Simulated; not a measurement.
# CdO monolayer: modes against biaxial strain in the plane of the sheet

Aim: how do the optical modes of CdO monolayer shift and split under this strain?

Main program and level: unnamed code; DFT LDA, scalar-relativistic, plane waves, PAW; PAW set soft_1.

Most raw output is cut from this account.

### 1. Set-up

The cell holds 2 atoms: 1 Cd and 1 O. Cell: a = 3.660 Å, b = 3.660 Å, c = 23.800 Å, α = 90.0°, β = 90.0°, γ = 120.0°. Vacuum lies along c. The height across the vacuum is the one that the program set for its solve, not the one typed.

Coordinates:

```cif
data_structure
_symmetry_space_group_name_H-M 'P 1'
_symmetry_Int_Tables_number 1
_cell_length_a 3.6600
_cell_length_b 3.6600
_cell_length_c 23.8000
_cell_angle_alpha 90.000
_cell_angle_beta 90.000
_cell_angle_gamma 120.000
_cell_volume 276.10
loop_
_atom_site_label
_atom_site_type_symbol
_atom_site_fract_x
_atom_site_fract_y
_atom_site_fract_z
_atom_site_occupancy
Cd1 Cd 0.33333 0.66667 0.42017 1
O2 O 0.66667 0.33333 0.42017 1
```

### 2. Relaxation

Harmonic phonons are second derivatives at a point where the forces vanish, and they are wanted at zero stress, so atoms and cell are relaxed first. The program lengthens the typed cell of 20.0 Å along the normal to 23.8 Å, as its cut-off of the electrostatics needs, and moves no atom.

Contents of input.yaml:

```yaml
crystal:
  lattice:
    - [3.66, 0.0, 0.0]
    - [-1.83, 3.16965, 0.0]
    - [0.0, 0.0, 20.0]
  atoms:
    - { symbol: Cd, position: [0.333333, 0.666667, 0.5] }
    - { symbol: O, position: [0.666667, 0.333333, 0.5] }
  periodic: [true, true, false]
kpoints:
  mp_grid: { grid: [9, 9, 1] }
hamiltonian:
  xc: lda
  pseudopotentials: { kind: paw, paw: { folder: soft_1 }, xc_functional: pbe }
scf:
  occupations: { method: gaussian, width: 0.02 }
output:
  forces: true
  stress: true
  eigenvalues: true
  write_density: true
  write_potential: true
  elf: true
  volumetric_format: npy
relax:
  adjacent_minimum: "off"
  f_tol: 0.005
  max_steps: 80
  cell: { stress_2d_tol: 0.02 }
```

Command:

```
$ dft run input.yaml --threads 4 --pin off --max-ram 16384MiB --backend cpu --events-out ev --progress --plain --runs-dir out
```

The job ended after 12 s (4 threads of Arm Neoverse V1, shared host; peak memory 0.49 GiB).

Step by step:

```tsv
step	energy less that of the first step (eV)	largest force component (eV/Å)	volume (Å³)
1	0.0000	0.0000	276.10
2	-0.0468	0.0000	267.35
3	-0.0532	0.0000	262.77
4	-0.0531	0.0000	263.29
5*	-0.0508	0.0000	263.29
6	-0.0509	0.0000	263.14
7*	-0.0509	0.0000	263.14
```

Relaxation steps marked * repeat the geometry before them on a plane-wave basis chosen anew for their cell, so energy and pressure can jump there.

The run keeps the 12 symmetry operations that it works with, so distortions that break them were not tested.

```tsv
cell as run	before	after	change
a (Å)	3.660	3.573	-2.4 %
b (Å)	3.660	3.573	-2.4 %
```

Final coordinates:

```xyz
2
Lattice="3.5731 0.0000 0.0000 -1.7865 3.0944 0.0000 0.0000 0.0000 23.8000" Properties=species:S:1:pos:R:3
Cd    0.0000    2.0629   10.0000
O     1.7865    1.0315   10.0000
```

This step gave:

- gap on the k-mesh: 0.6929 eV
- area per atom: 5.528 Å²

Valence density in the ab plane at fractional z = 0.420, with atoms of Cd and O within 0.2 Å of it. It is the smooth field of the valence electrons, not physical close to the nuclei.

Values in e/Å³, 14 rows by 14 columns, each cell a mean:
```
 0  0  0  0  1  1  2  2  1  0  0  0  0  0
 0  0  0  1  3  5  6  4  2  1  0  0  0  0
 0  0  1  3  8 12 12  7  3  1  0  0  0  0
 0  1  2  9 18 22 17  7  2  1  0  0  0  0
 0  1  5 14 23 22 14  4  1  0  0  0  0  0
 1  2  7 14 18 14  7  2  1  1  1  1  1  1
 1  2  5  9  9  6  2  1  1  1  2  2  1  1
 1  1  2  3  2  1  1  1  2  4  5  4  2  1
 0  1  1  1  1  0  1  2  5  7  7  4  2  1
 0  0  0  0  0  0  1  3  6  8  6  3  1  0
 0  0  0  0  0  0  1  3  5  5  3  1  0  0
 0  0  0  0  0  0  1  2  2  2  1  0  0  0
 0  0  0  0  0  0  1  1  1  1  0  0  0  0
 0  0  0  0  0  0  1  1  1  0  0  0  0  0
```
Columns run along a (3.6 Å), rows up along b (3.6 Å). Atoms in or near the plane, at fractional coordinates: Cd at (0.33, 0.67), O at (0.67, 0.33).

Electrostatic potential energy in the ab plane at fractional z = 0.420, with atoms of Cd and O within 0.2 Å of it. With pseudopotentials it is smooth inside the atoms' cores, unlike the true potential.

Ten even steps from '0' (-44 eV) to '9' (-1 eV), each cell a mean:
```
99986544578999
99864333468999
98642223468999
96421013479999
85310013589999
74311134788889
64322346753358
75434577300148
86556884000158
98889982000279
99999971002799
99999984347999
99999987789999
99999877789999
```
Columns run along a (3.6 Å; values clipped at the 3rd and 97th percentile), rows up along b (3.6 Å). Atoms in or near the plane, at fractional coordinates: Cd at (0.33, 0.67), O at (0.67, 0.33).

ELF in the ab plane at fractional z = 0.420, with atoms of Cd and O within 0.2 Å of it. It is the smooth field of the valence electrons, not physical close to the nuclei.

Ten even steps from '_' (0.02) to '@' (0.94), each cell a mean:
```
______....::::::::....______
____..::----==----::..______
__..::--++****==--::..______
..::--++%%@@%%==--....::::..
..::==##@@@@##--::..--++==--
..::==##%%##==::::==**##**==
..::==++++==::..++##%%%%##==
..::------::..++%%##**##%%==
..::::::....==%%##====####==
..........--####++==++%%##--
__......::++##%%########++::
______..--++##%%%%%%##++::..
______..::--++++++++--::..__
______........::........____
```
Columns run along a (3.6 Å), rows up along b (3.6 Å). Atoms in or near the plane, at fractional coordinates: Cd at (0.33, 0.67), O at (0.67, 0.33).

### 3. Tight relaxation

Phonons need small forces and stress, so the relaxation is finished with tight tolerances on 9×9×1 k points.

input.yaml, the sections that differ from step 2:

```yaml
crystal:
  lattice:
    - [3.5730685028, 0.0, 0.0]
    - [-1.7865342514, 3.0943680928, 0.0]
    - [0.0, 0.0, 23.8]
  atoms:
    - { symbol: Cd, position: [0.3333333333, 0.6666666667, 0.4201680672] }
    - { symbol: O, position: [0.6666666667, 0.3333333333, 0.4201680672] }
  periodic: [true, true, false]
scf:
  occupations: { method: fixed }
relax:
  adjacent_minimum: "off"
  f_tol: 0.001
  max_steps: 60
  cell: { stress_2d_tol: 0.002 }
# kpoints, hamiltonian, output: as in step 2
```

It took 3.9 s on 4 threads; peak memory 0.46 GiB; 14 s of CPU time.

Little changed from the start: no atom moved by 0.005 Å and no cell edge by 0.1 %.

Valence density in the ab plane at fractional z = 0.420, with atoms of Cd and O within 0.2 Å of it. It is the smooth field of the valence electrons, not physical close to the nuclei.

Ten even steps from '_' (0 e/Å³) to '@' (23 e/Å³), each cell a mean:
```
____________________________
________..::::..____________
______..==**++::..__________
____..==%%@@##::____________
____::**@@%%++..____________
____::++++==..______________
____..::::..______......____
________________..::::..____
______________..::--::..____
______________..::::..______
________________..__________
____________________________
____________________________
```
Columns run along a (3.6 Å), rows up along b (3.6 Å). Atoms in or near the plane, at fractional coordinates: Cd at (0.33, 0.67), O at (0.67, 0.33).

ELF in the ab plane at fractional z = 0.420, with atoms of Cd and O within 0.2 Å of it. It is the smooth field of the valence electrons, not physical close to the nuclei.

Values, 13 rows by 14 columns, each cell a mean:
```
0.03 0.07 0.11 0.16 0.20 0.23 0.25 0.24 0.23 0.19 0.15 0.10 0.06 0.03
0.07 0.12 0.19 0.27 0.34 0.41 0.44 0.38 0.31 0.25 0.17 0.10 0.07 0.05
0.12 0.17 0.27 0.39 0.57 0.73 0.70 0.47 0.34 0.25 0.15 0.12 0.12 0.12
0.15 0.22 0.35 0.59 0.88 0.94 0.80 0.45 0.29 0.18 0.19 0.28 0.31 0.23
0.16 0.25 0.43 0.75 0.94 0.89 0.64 0.34 0.21 0.23 0.44 0.57 0.53 0.34
0.17 0.27 0.44 0.66 0.71 0.56 0.36 0.21 0.31 0.60 0.74 0.76 0.72 0.44
0.17 0.26 0.37 0.44 0.41 0.31 0.20 0.34 0.66 0.76 0.72 0.76 0.77 0.48
0.16 0.23 0.30 0.31 0.26 0.19 0.30 0.69 0.73 0.55 0.50 0.71 0.76 0.45
0.14 0.18 0.21 0.19 0.16 0.30 0.63 0.76 0.57 0.35 0.51 0.75 0.70 0.37
0.12 0.13 0.14 0.13 0.22 0.49 0.73 0.75 0.63 0.59 0.71 0.74 0.56 0.26
0.08 0.07 0.08 0.13 0.30 0.54 0.72 0.78 0.77 0.77 0.72 0.56 0.32 0.14
0.04 0.04 0.06 0.12 0.25 0.39 0.52 0.59 0.59 0.53 0.42 0.26 0.13 0.06
0.02 0.03 0.07 0.11 0.16 0.19 0.21 0.22 0.21 0.20 0.17 0.12 0.07 0.03
```
Columns run along a (3.6 Å), rows up along b (3.6 Å). Atoms in or near the plane, at fractional coordinates: Cd at (0.33, 0.67), O at (0.67, 0.33).

Electrostatic potential energy in the ab plane at fractional z = 0.420, with atoms of Cd and O within 0.2 Å of it. With pseudopotentials it is smooth inside the atoms' cores, unlike the true potential.

Ten even steps from '0' (-44 eV) to '9' (-1 eV), each cell a mean:
```
99986544578999
99854333468999
98532123468999
86420013479999
74310023689999
64321235776578
64333457621148
75445686100048
88778982000279
99999971001699
99999973236999
99999987789999
99999877789999
```
Columns run along a (3.6 Å; values clipped at the 3rd and 97th percentile), rows up along b (3.6 Å). Atoms in or near the plane, at fractional coordinates: Cd at (0.33, 0.67), O at (0.67, 0.33).

The forces vanish by symmetry, within the tolerances set.

### 4. Zone-centre response at rest

The force constants come from the linear response of the density to a displacement.

The modes at rest are the reference of the series.

input.yaml, the sections that differ from step 3:

```yaml
crystal:
  lattice:
    - [3.5730685027, 0.0, 0.0]
    - [-1.7865342514, 3.0943680928, 0.0]
    - [0.0, 0.0, 23.8]
  atoms:
    - { symbol: Cd, position: [0.3333333333, 0.6666666667, 0.4201680672] }
    - { symbol: O, position: [0.6666666667, 0.3333333333, 0.4201680672] }
  periodic: [true, true, false]
output:
  eigenvalues: true
phonons:
  method: dfpt
# kpoints, hamiltonian, scf: as in step 3
# relax: removed
```

Run time: 16 s. Hardware: 4 threads; peak memory 0.7 GiB.

This step gave:

```
sum-rule residual before enforcement                    : 3.25e-4 eV/Å²
point group                                             : -6m2
highest optical mode at the zone centre (no LO-TO term) : 453.9 cm⁻¹
lowest optical zone-centre mode                         : 185.5 cm⁻¹
```

Without the LO-TO term. Patterns of degenerate modes are one choice out of their space. The modes at Γ (shares of kinetic energy by element, %):

```tsv
mode	frequency (cm⁻¹)	symmetry	Cd %	O %
1	0.0	acoustic	88	12
2	0.0	acoustic	88	12
3	0.0	acoustic	88	12
4	185.5	A2''	12	88
5	453.9	E'	12	88
6	453.9	E'	12	88
```

Displacements in mode 4 (185.5 cm⁻¹), the largest set to 1:
```
Cd1  0.00  0.00 -0.14
O2   0.00  0.00  1.00
```

Displacements in mode 5 (453.9 cm⁻¹), the largest set to 1:
```
Cd1  0.00 -0.14  0.00
O2   0.00  1.00  0.00
```

Before it was imposed, the acoustic sum rule was missed by 3.2e-4 eV/Å². Small misses are needed for a sound result but don't prove that mesh and cutoff are converged. The lowest optical mode is real, 186 cm⁻¹.

### 5. Ground state of a member: biaxial strain of +5 % in the plane of the sheet

The cell takes a biaxial strain of +5 % in the plane of the sheet. The cell is held, and symmetry fixes the atoms.

input.yaml, the sections that differ from step 4:

```yaml
crystal:
  lattice:
    - [3.7517219278, 0.0, 0.0]
    - [-1.8758609639, 3.2490864974, 0.0]
    - [0.0, 0.0, 23.8]
  atoms:
    - { symbol: Cd, position: [0.3333333333, 0.6666666667, 0.4201680672] }
    - { symbol: O, position: [0.6666666667, 0.3333333333, 0.4201680672] }
  periodic: [true, true, false]
scf:
  occupations: { method: gaussian, width: 0.02 }
output:
  forces: true
  stress: true
  eigenvalues: true
# kpoints, hamiltonian: as in step 4
# phonons: removed
```

Wall time 2.1 s (4 threads); peak memory 0.46 GiB; 7.2 s of CPU time.

This step gave:

```
gap on the k-mesh : 0.7387 eV
area per atom     : 6.095 Å²
```

The forces vanish by symmetry.

### 6. Modes of this member: biaxial strain of +5 % in the plane of the sheet

The zone-centre modes follow for biaxial strain of +5 % in the plane of the sheet.

input.yaml: that of step 5 with these lines changed.

```diff
@@ -15,6 +15,6 @@
 scf:
-  occupations: { method: gaussian, width: 0.02 }
+  occupations: { method: fixed }
 output:
-  forces: true
-  stress: true
   eigenvalues: true
+phonons:
+  method: dfpt
```

Elapsed: 20 s, on 4 threads; peak memory 0.75 GiB.

Numbers from this step:

| Item | Value |
| --- | --- |
| gap on the k-mesh | 0.7388 eV |
| sum-rule residual before enforcement | 9.49e-5 eV/Å² |
| highest optical mode at the zone centre (no LO-TO term) | 320.3 cm⁻¹ |
| lowest optical zone-centre mode | 225.2 cm⁻¹ |

Without the LO-TO term. Patterns of degenerate modes are one choice out of their space. The modes at Γ (shares of kinetic energy by element, %):

```tsv
mode	frequency (cm⁻¹)	symmetry	Cd %	O %
1	0.0	acoustic	88	12
2	0.0	acoustic	88	12
3	0.0	acoustic	88	12
4	225.2	A2''	12	88
5	320.3	E'	12	88
6	320.3	E'	12	88
```

Displacements in mode 4 (225.2 cm⁻¹), the largest set to 1:
```
Cd1  0.00  0.00 -0.14
O2   0.00  0.00  1.00
```

Displacements in mode 5 (320.3 cm⁻¹), the largest set to 1:
```
Cd1  0.00 -0.14  0.00
O2   0.00  1.00  0.00
```

The lowest optical mode is real, 225 cm⁻¹, and the highest lies at 320.3 cm⁻¹.

For the highest optical mode at the zone centre (no LO-TO term), step 4 gave 454 cm⁻¹; this run, with strain 5 %, gives 320 cm⁻¹ (-29 %).

### 7. Ground state of a member: biaxial strain of -3 % in the plane of the sheet

The cell takes a biaxial strain of -3 % in the plane of the sheet. The cell is held, and symmetry fixes the atoms.

input.yaml, the sections that differ from step 6:

```yaml
crystal:
  lattice:
    - [3.4658764477, 0.0, 0.0]
    - [-1.7329382239, 3.0015370501, 0.0]
    - [0.0, 0.0, 23.8]
  atoms:
    - { symbol: Cd, position: [0.3333333333, 0.6666666667, 0.4201680672] }
    - { symbol: O, position: [0.6666666667, 0.3333333333, 0.4201680672] }
  periodic: [true, true, false]
scf:
  occupations: { method: gaussian, width: 0.02 }
output:
  forces: true
  stress: true
  eigenvalues: true
# kpoints, hamiltonian: as in step 6
# phonons: removed
```

Wall time 1.7 s (4 threads); peak memory 0.43 GiB.

Numbers from this step:

```yaml
gap_on_the_k_mesh: 0.5819 eV
area_per_atom: 5.201 Å²
```

The forces vanish by symmetry.

### 8. Zone-centre modes of the member: biaxial strain of -3 % in the plane of the sheet

The zone-centre modes follow for biaxial strain of -3 % in the plane of the sheet.

input.yaml: that of step 7 with these lines changed.

```diff
@@ -15,6 +15,6 @@
 scf:
-  occupations: { method: gaussian, width: 0.02 }
+  occupations: { method: fixed }
 output:
-  forces: true
-  stress: true
   eigenvalues: true
+phonons:
+  method: dfpt
```

The job ended after 14 s (4 threads; peak memory 0.68 GiB; 52 s of CPU time).

This step gave:

```yaml
sum_rule_residual_before_enforcement: 7.26e-5 eV/Å²
highest_optical_mode_at_the_zone_centre_no_lo_to_term: 540.2 cm⁻¹
lowest_optical_zone_centre_mode: 122.0 cm⁻¹
```

Without the LO-TO term. Patterns of degenerate modes are one choice out of their space. Modes at Γ, with each element's share of the kinetic energy:

```tsv
mode	frequency (cm⁻¹)	symmetry	Cd %	O %
1	0.0	acoustic	88	12
2	0.0	acoustic	88	12
3	0.0	acoustic	88	12
4	122.0	A2''	12	88
5	540.2	E'	12	88
6	540.2	E'	12	88
```

Displacements in mode 4 (122.0 cm⁻¹), the largest set to 1:
```
Cd1  0.00  0.00 -0.14
O2   0.00  0.00  1.00
```

Displacements in mode 5 (540.2 cm⁻¹), the largest set to 1:
```
Cd1  0.00 -0.14  0.00
O2   0.00  1.00  0.00
```

The lowest optical mode is real, 122 cm⁻¹, and the highest lies at 540.2 cm⁻¹.

Between step 4 and this run (strain -3 %) the value for the highest optical mode at the zone centre (no LO-TO term) moves from 454 cm⁻¹ to 540 cm⁻¹ (+19 %).

### 9. The series together

The members are set side by side, also those not shown above.

Energies are extrapolated to zero smearing, and E0 is that at rest; the cell is clamped and the atoms are relaxed. State of the crystal along the series:

```tsv
strain (%)	E - E0 (meV/atom)	gap on mesh (eV)
-3	46.85	0.5819
-2	20.07	0.6269
-1	4.825	0.6638
0	0	0.6929
1	4.542	0.7147
2	17.45	0.7296
3	37.88	0.7385
4	65.03	0.7415
5	98.19	0.7387
```

Optical modes are counted from below at rest and tracked from member to member by their patterns, and modes that stay within 0.3 cm⁻¹ of each other stand once; labels, where given, are those at rest; the cell is clamped and the atoms are relaxed. Optical modes along the series:

```tsv
strain (%)	optical mode 1 A2'' (cm⁻¹)	optical mode 2 E' (cm⁻¹)
-3	122	540.2
-2	149.7	510.9
-1	170	482.1
0	185.5	453.9
1	197.7	426.2
2	207.3	399.1
3	214.8	372.4
4	220.7	346.2
5	225.2	320.3
```

Value and slope at zero strain of a cubic (a lower polynomial where under five rows exist) through the rows within 2 % of rest. Slopes at rest:

```tsv
mode	frequency (cm⁻¹)	shift per percent of strain (cm⁻¹)
optical mode 1 A2''	185.6	13.65
optical mode 2 E'	453.9	-27.94
```

### 10. What came out

```
members                                                          : 9
highest optical mode at the zone centre (no LO-TO term), at rest : 453.9 cm⁻¹
optical mode 1 A2'', shift per percent                           : 13.65 cm⁻¹
optical mode 2 E', shift per percent                             : -27.94 cm⁻¹
```

Within 2 % of rest optical mode 1 A2'' bends away from a straight line, so a single slope holds only near rest. The fastest shift in the table of slopes is -27.9 cm⁻¹ for each percent (optical mode 2 E'). These are harmonic frequencies at zero temperature: anharmonic shifts, linewidths and thermal expansion are left out. The starting cell was built on a prototype and not taken from a measurement. The PAW files were made for PBE; the program adapts parts of them to the functional of the run, but their partial waves stay those of PBE, an approximation that was not tested in this session. Only the zone centre was solved, so an instability at another wavevector cannot show here. In a sheet the LO-TO splitting vanishes at the zone centre, so no such term is missing here.

[Logs are printed without paths, hosts, clocks, repeated set-up lines and the standing remarks that a program may print on its own settings, such as how far it seeks lower states.]

[Hosts, paths, dates, database ids (printed as entryN), source tags and the programs' standing remarks are cut or masked in the printed files.]
